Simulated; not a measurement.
## SnH2 (model cell, started as rutile), mode at q = (-0.5, -0.5, -0.5) of 793.6i cm⁻¹, pattern of space group no. 122: energy from the parent against largest atomic shift, fitted and tested on a withheld row

System: SnH2 (model cell, started as rutile), mode at q = (-0.5, -0.5, -0.5) of 793.6i cm⁻¹, pattern of space group no. 122, 4 Sn and 8 H in the cell. Cell as run: a = 6.071, b = 6.071, c = 6.071 Å, angles 111.1, 68.9, 73.7°, 12 atoms. From the study “SnH2 (model cell, started as rutile): following an unstable mode”.

Method: DFT PBE, scalar-relativistic, plane waves, PAW. Settings shared by all rows: cutoff 420 eV, Methfessel-Paxton occupations, smearing width 0.2 eV. Each path keeps the symmetry of its pattern, so a lower phase may lie along a pattern not tried. Spin-orbit coupling is left out, which can matter for the heavy elements here. The starting cell was built on a prototype and not taken from a measurement, so the phase need not exist.

Computed values, one withheld:

| largest atomic shift (Å) | energy from the parent (meV/atom) |
| --- | --- |
| 0 | 0.00 |
| 0.04 | -1.19 |
| 0.08 | -4.64 |
| 0.14 | -13.26 |
| 0.22 | -28.30 |
| 0.32 | ? |
| 0.45 | -68.91 |
| 0.6 | -45.96 |

Choose a law, fit it, and give the withheld energy from the parent (largest atomic shift = 0.32 Å).

**Law.** Measured from the parent, where it is zero, the energy is expanded in even powers of the amplitude, as for a mode whose two signs are alike. In symbols, E = c2 u² + c4 u⁴ + c6 u⁶, with energy from the parent in meV/atom.

**Fit.** Least squares on 6 rows gives c2 = -681.461, c4 = 1874.86 and c6 = -934.934.

| largest atomic shift (Å) | computed | fit | computed − fit |
| --- | --- | --- | --- |
| 0.04 | -1.19 | -1.086 | -0.104 |
| 0.08 | -4.64 | -4.285 | -0.355 |
| 0.14 | -13.26 | -12.643 | -0.617 |
| 0.22 | -28.30 | -28.697 | 0.397 |
| 0.45 | -68.91 | -68.878 | -0.032 |
| 0.6 | -45.96 | -45.964 | 0.004 |

The quadratic term is negative, so the parent is unstable along this mode; the fit's minimum lies at u = 0.466 Å, 69.1 meV/atom down.

**Prediction.** At largest atomic shift = 0.32 Å the law predicts -51.126 meV/atom. The computed value is -50.37 meV/atom, 0.756 above the prediction (1.5 % of it). The row lies between fitted rows, so this is an interpolation. The miss is 2.3 times the rms residual of the fit, 0.336.

Wall times in the study that this comes from, which may hold more runs than are used here (PBE, SnH2, cutoff 420 eV), all on 8 threads of Arm Neoverse N1, shared host:

| run | atoms | k-mesh | q-mesh | runs | wall time |
| --- | --- | --- | --- | --- | --- |
| SCF | 6 | 4×4×6 | – | 1 | 1.2 s |
| cell relaxation | 6 | 6×6×10 | – | 1 | 26 s |
| cell relaxation | 6 | 8×8×10 | – | 1 | 14 s |
| cell relaxation | 6 | 8×8×12 | – | 1 | 21 s |
| DFPT phonons | 6 | 8×8×12 | – | 1 | 53 s |
| DFPT phonons | 6 | 8×8×12 | 2×2×4 | 1 | 8.1 min |
| SCF | 12 | 8×8×6 | – | 25 | 6.9 to 19 s each |
| cell relaxation | 12 | 8×8×6 | – | 4 | 1.7 to 2.6 min each |
| SCF | 12 | 8×8×8 | – | 16 | 5.8 to 10 s each |
| cell relaxation | 12 | 8×8×8 | – | 1 | 79 s |

[Hosts, paths, dates, database ids (printed as entryN), source tags and the programs' standing remarks are cut or masked in the printed files.]
